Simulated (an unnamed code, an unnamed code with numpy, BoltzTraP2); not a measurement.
# Carriers in KScS2 (invented, chalcopyrite type), part 4 of 4

Aim: where do the bands of KScS2 (invented, chalcopyrite type) have their extrema, how heavy are electrons and holes, and what Seebeck coefficient follows?

unnamed code; DFT PBEsol, scalar-relativistic, plane waves, PAW.

So far, gap on the ground-state mesh (eV): step 2 (a first look on a coarse mesh) 1.79; step 3 (rough relaxation) 3.00; step 4 (relaxation) 3.06; step 5 (tight relaxation) 3.06; step 9 (effective masses) 3.06.

**11. BoltzTraP2**

BoltzTraP2 reads the same dense bands, as an independent check.

This step: DFT PBEsol, scalar-relativistic, plane waves, PAW; rigid bands, constant relaxation time (BoltzTraP2 26.3.1).

Run with:

```bash
$ btp2 -vv -n 4 interpolate -m 5 -e -0.13 -E 0.13 boltztrap.boltztrap
$ btp2 -vv -n 4 integrate interpolation.bt2 300:801:250
```

Numbers of over 12 decimals in the logs are rounded to 6 here.

The program printed:

```text
[... loader messages cut ...]
INFO    │ successfully loaded a VASP calculation
INFO    │ Fermi energy: 0.169674
INFO    │ Number of independent second-order linear response tensors: 2
INFO    │ Nvalence (before BANDANA) = 64.0
INFO    │ BANDANA output
INFO    │ 20 0.027493 0.042874 True
INFO    │ 21 0.030043 0.056928 True
INFO    │ 22 0.055523 0.061430 True
INFO    │ 23 0.056066 0.066588 True
INFO    │ 24 0.061209 0.069459 True
INFO    │ 25 0.063771 0.078998 True
INFO    │ 26 0.074522 0.087323 True
INFO    │ 27 0.079375 0.091535 True
INFO    │ 28 0.081609 0.097430 True
INFO    │ 29 0.092092 0.100701 True
INFO    │ 30 0.098903 0.113335 True
INFO    │ 31 0.101656 0.113542 True
INFO    │ 32 0.225804 0.236931 True
INFO    │ 33 0.228431 0.239465 True
INFO    │ 34 0.236665 0.249824 True
INFO    │ 35 0.237960 0.251681 True
INFO    │ 36 0.246706 0.265325 True
INFO    │ 37 0.248610 0.268481 True
INFO    │ 38 0.266891 0.290511 True
INFO    │ 39 0.273171 0.290829 True
INFO    │ 40 0.289137 0.307471 True
INFO    │ 41 0.291079 0.312377 True
INFO    │ Nvalence (after BANDANA chops off low and high lying bands) = 24.0
INFO    │ there are 102 irreducible k points in the input
INFO    │ 510 irreducible k points have been requested
INFO    │ 16 unique rotations
INFO    │ 8160 total k points in the sphere
INFO    │ 631 irreducible k points have been generated
INFO    │ the interpolation took 0.0339 s
INFO    │ about to save the results to <dir>
INFO    │ saving the results took 0.0524 s
INFO    │ successfully loaded a BT2 calculation
INFO    │ Fermi energy: 0.169674
INFO    │ sucessfully loaded interpolation.bt2
INFO    │ rebuilding the bands took 0.197 s
INFO    │ computing the DOS took 0.198 s
INFO    │ smoothing the DOS took 0.000509 s
INFO    │ Temperatures: [300. 550. 800.]
INFO    │ Fermi level from DFT: 0.169674
INFO    │ Refined Fermi level: 0.169599
INFO    │ Intrinsic chemical potential for each T: [0.16959911 0.16959911 0.16959911]
INFO    │ Chemical potentials: [0.05077086 0.05124522 0.05171959 0.05219395 0.05266831 0.05314268
INFO    │  ...
INFO    │ computing the FD moments took 0.117 s
INFO    │ trace output file: interpolation.trace
INFO    │ conductivity/seebeck output file: interpolation.condtens
INFO    │ Hall coefficient output file: interpolation.halltens
INFO    │ JSON output file: interpolation.btj
```

The job ended after 3.2 s (4 threads of Arm Neoverse V2, shared host; peak memory 1.3 GiB).

Resolved: 1.6 or more steps of the interpolation mesh to the thermal or Fermi wavevector, and some 400 points in the thermal shell; interpolated between the rows of .condtens and .halltens to the stated doping; y agrees with x. Transport, by row:

| T (K) | doping (cm^-3, + holes) | mu - E_VBM (eV) | S x (uV/K) | S z (uV/K) | sigma/tau x (1/(Ω m s)) | sigma/tau z (1/(Ω m s)) | kappa_e/tau x (W/(m K s)) | kappa_e/tau z (W/(m K s)) | R_H xyz, B along z (cm³/C) | resolved by the mesh |
| --- | --- | --- | --- | --- | --- | --- | --- | --- | --- | --- |
| 300 | -1.00e21 | 3.128 | -150.6 | -126 | 7.10e18 | 6.91e18 | 3.94e13 | 3.52e13 | -0.00544 | yes |
| 300 | -3.00e20 | 3.084 | -224 | -196 | 2.38e18 | 2.58e18 | 1.52e13 | 1.46e13 | -0.0198 | yes |
| 300 | -1.00e20 | 3.05 | -300 | -271.5 | 8.29e17 | 9.48e17 | 5.66e12 | 5.54e12 | -0.0605 | yes |
| 300 | -3.00e19 | 3.016 | -394.7 | -366.4 | 2.54e17 | 2.97e17 | 1.77e12 | 1.75e12 | -0.203 | yes |
| 300 | -1.00e19 | 2.986 | -486.6 | -458.4 | 8.50e16 | 1.00e17 | 5.98e11 | 5.90e11 | -0.609 | yes |
| 300 | -1.00e18 | 2.926 | -683.7 | -655.5 | 8.52e15 | 1.01e16 | 6.00e10 | 5.93e10 | -6.09 | yes |
| 300 | 1.00e18 | 0.1555 | 708.8 | 688.6 | 1.28e16 | 8.16e15 | 6.25e10 | 2.81e10 | 2.76 | yes |
| 300 | 1.00e19 | 0.0957 | 510.6 | 490.2 | 1.27e17 | 8.14e16 | 6.25e11 | 2.82e11 | 0.276 | yes |
| 300 | 3.00e19 | 0.0669 | 416.6 | 395.8 | 3.80e17 | 2.43e17 | 1.87e12 | 8.44e11 | 0.0921 | yes |
| 300 | 1.00e20 | 0.0342 | 314.7 | 292.8 | 1.25e18 | 7.95e17 | 6.24e12 | 2.80e12 | 0.0278 | yes |
| 300 | 3.00e20 | 0.0013 | 225.5 | 200.7 | 3.63e18 | 2.25e18 | 1.86e13 | 8.26e12 | 0.0095 | yes |
| 300 | 1.00e21 | -0.0436 | 138.4 | 106.7 | 1.09e19 | 6.16e18 | 5.92e13 | 2.45e13 | 0.00307 | yes |
| 550 | -1.00e21 | 3.087 | -212.7 | -186.8 | 5.40e18 | 4.75e18 | 4.12e13 | 3.37e13 | -0.00391 | yes |
| 550 | -3.00e20 | 3.022 | -307.9 | -280.1 | 1.74e18 | 1.62e18 | 1.37e13 | 1.15e13 | -0.0154 | yes |
| 550 | -1.00e20 | 2.968 | -399.1 | -370.6 | 5.94e17 | 5.63e17 | 4.74e12 | 4.02e12 | -0.0483 | yes |
| 550 | -3.00e19 | 2.91 | -501.5 | -472.7 | 1.80e17 | 1.72e17 | 1.44e12 | 1.23e12 | -0.163 | yes |
| 550 | -1.00e19 | 2.857 | -595.8 | -566.9 | 6.01e16 | 5.75e16 | 4.83e11 | 4.12e11 | -0.492 | yes |
| 550 | -1.00e18 | 2.748 | -793.9 | -765 | 6.02e15 | 5.76e15 | 4.82e10 | 4.12e10 | -4.93 | yes |
| 550 | 1.00e18 | 0.3325 | 783.1 | 747.2 | 9.50e15 | 4.94e15 | 6.11e10 | 2.18e10 | 3.01 | yes |
| 550 | 1.00e19 | 0.2233 | 584.8 | 548.9 | 9.49e16 | 4.93e16 | 6.11e11 | 2.19e11 | 0.301 | yes |
| 550 | 3.00e19 | 0.1709 | 490.3 | 454.3 | 2.84e17 | 1.47e17 | 1.83e12 | 6.56e11 | 0.1 | yes |
| 550 | 1.00e20 | 0.1129 | 387.1 | 350.8 | 9.39e17 | 4.83e17 | 6.06e12 | 2.17e12 | 0.0301 | yes |
| 550 | 3.00e20 | 0.0582 | 294 | 256.7 | 2.76e18 | 1.39e18 | 1.79e13 | 6.39e12 | 0.0101 | yes |
| 550 | 1.00e21 | -0.0078 | 195.1 | 155.1 | 8.56e18 | 4.01e18 | 5.58e13 | 1.99e13 | 0.003 | yes |
| 800 | -1.00e21 | 3.035 | -250 | -226.9 | 4.38e18 | 3.56e18 | 4.33e13 | 3.18e13 | -0.00248 | yes |
| 800 | -3.00e20 | 2.946 | -350.7 | -326.4 | 1.38e18 | 1.15e18 | 1.34e13 | 1.01e13 | -0.0103 | yes |
| 800 | -1.00e20 | 2.869 | -444.3 | -419.7 | 4.65e17 | 3.94e17 | 4.53e12 | 3.41e12 | -0.0328 | yes |
| 800 | -3.00e19 | 2.785 | -547.6 | -522.9 | 1.40e17 | 1.19e17 | 1.37e12 | 1.03e12 | -0.111 | yes |
| 800 | -1.00e19 | 2.709 | -642.2 | -617.4 | 4.68e16 | 3.99e16 | 4.55e11 | 3.44e11 | -0.336 | yes |
| 800 | -1.00e18 | 2.55 | -840.4 | -815.7 | 4.68e15 | 3.99e15 | 4.52e10 | 3.43e10 | -3.37 | yes |
| 800 | 1.00e18 | 0.5256 | 815.1 | 783.2 | 7.41e15 | 3.31e15 | 4.88e10 | 2.06e10 | 3 | yes |
| 800 | 1.00e19 | 0.3667 | 616.8 | 584.8 | 7.41e16 | 3.31e16 | 4.89e11 | 2.07e11 | 0.3 | yes |
| 800 | 3.00e19 | 0.2908 | 522.1 | 490.2 | 2.22e17 | 9.89e16 | 1.47e12 | 6.19e11 | 0.1 | yes |
| 800 | 1.00e20 | 0.207 | 418.5 | 386.5 | 7.36e17 | 3.26e17 | 4.86e12 | 2.06e12 | 0.0299 | yes |
| 800 | 3.00e20 | 0.1291 | 324.2 | 292.1 | 2.17e18 | 9.48e17 | 1.44e13 | 6.15e12 | 0.0099 | yes |
| 800 | 1.00e21 | 0.0387 | 221.2 | 189.3 | 6.85e18 | 2.84e18 | 4.58e13 | 2.01e13 | 0.00288 | yes |

Where its mesh resolves the carriers it lies within 1 µV/K of the own sums, in the mean over directions.

**12. Transport again, with the gap or the interpolation changed**

Another number of star functions tests whether the interpolation has settled.

This step: DFT PBEsol, scalar-relativistic, plane waves, PAW (unnamed code with numpy post-processing).

Numbers from this step:

- hole density-of-states mass at 300 K: 6.42 m_e, all valleys

Mean of the diagonal. The Seebeck coefficient by n-type doping:

| n-type doping (cm^-3) | 300 K (μV/K) | 600 K (μV/K) | 900 K (μV/K) |
| --- | --- | --- | --- |
| 1.0e17 | -873 | -995 | -1044 |
| 1.0e18 | -675 | -797 | -845 |
| 3.0e18 | -581 | -702 | -751 |
| 1.0e19 | -478 | -598 | -647 |
| 3.0e19 | -386 | -504 | -552 |
| 1.0e20 | -291 | -401 | -449 |
| 3.0e20 | -215 | -310 | -355 |
| 1.0e21 | -142 | -213 | -254 |

Mean of the diagonal. The Seebeck coefficient by p-type doping:

| p-type doping (cm^-3) | 300 K (μV/K) | 600 K (μV/K) | 900 K (μV/K) |
| --- | --- | --- | --- |
| 1.0e17 | 901 | 978 | 1013 |
| 1.0e18 | 702 | 780 | 814 |
| 3.0e18 | 608 | 685 | 720 |
| 1.0e19 | 504 | 581 | 616 |
| 3.0e19 | 410 | 487 | 521 |
| 1.0e20 | 308 | 383 | 417 |
| 3.0e20 | 217 | 290 | 323 |
| 1.0e21 | 128 | 189 | 220 |

Settings: bands on 10×10×10 points, 1510 star functions (12 a point), sums on 81×81×90; no shift of the gap.

For p-type 1e18 cm⁻³ at 900 K the Seebeck coefficient goes from 814 to 814 µV/K.

**13. Results**

```
gap                                                      : 3.055 eV, indirect
valence-band maximum                                     : S0
conduction-band minimum                                  : Γ
electron masses (mₑ)                                     : 1.93, 2.55, 2.55
hole masses (mₑ)                                         : 0.94, 2.46, 6.99
hole valleys                                             : 4
Seebeck coefficient at 300 K, n-type 1e19 cm⁻³ (x, y, z) : -487, -487, -459 µV/K
Seebeck coefficient at 300 K, p-type 1e19 cm⁻³ (x, y, z) : 511, 511, 490 µV/K
```

KScS2 (invented, chalcopyrite type) has an indirect gap of 3.05 eV at this level, from S0 to Γ, with conductivity masses of 2.3 mₑ (from the curvature) for electrons and 1.9 mₑ for holes. The thermal electron mass at 300 K is 3.1 mₑ, far from the curvature value, so the band is not a simple parabola over kT or further valleys take part. A second conduction valley lies only 0.069 eV higher, within a few kT at 300 K, so it holds a share of the electrons that grows with its mass, and the mass of the lowest valley alone does not describe them. At 1e20 cm⁻³ and 300 K the power factor over τ is larger for holes, by a factor of 1.4; equal relaxation times are assumed, which favours heavy bands. BoltzTraP2 and the finer own interpolation differ by 0 µV/K in the median over 12 shared points, 1 at most. Between 1e17 and 1e18 cm⁻³ the Seebeck coefficient of holes falls by 198 µV/K, the (k/e) ln 10 = 198 µV/K a decade of a non-degenerate gas. At 300 K and 1e18 cm⁻³ the holes give a Lorenz number of 1.51e-8 V²/K², against 1.86e-8 for one parabolic band: bands that are flat along one direction or narrow against kT pull it down (1.49e-8 in two dimensions). At 300 K and 1e18 cm⁻³ the electrons give a Lorenz number of 2.20e-8 V²/K², against 1.86e-8 for one parabolic band: non-parabolic or further bands raise it, and so does an edge that the interpolation resolves poorly, so the value is rough. Semilocal functionals usually give gaps that are too small, and light masses that are too light along with them. The structure was built on a prototype and is not known to exist; its stability against other structures was not tested.

[Launcher and loader lines and one remark on files are left out of these logs.]

[Logs are printed without paths, hosts, clocks, repeated set-up lines and the standing remarks that a program may print on its own settings, such as how far it seeks lower states.]

[Hosts, paths, dates, database ids (printed as entryN), source tags and the programs' standing remarks are cut or masked in the printed files.]
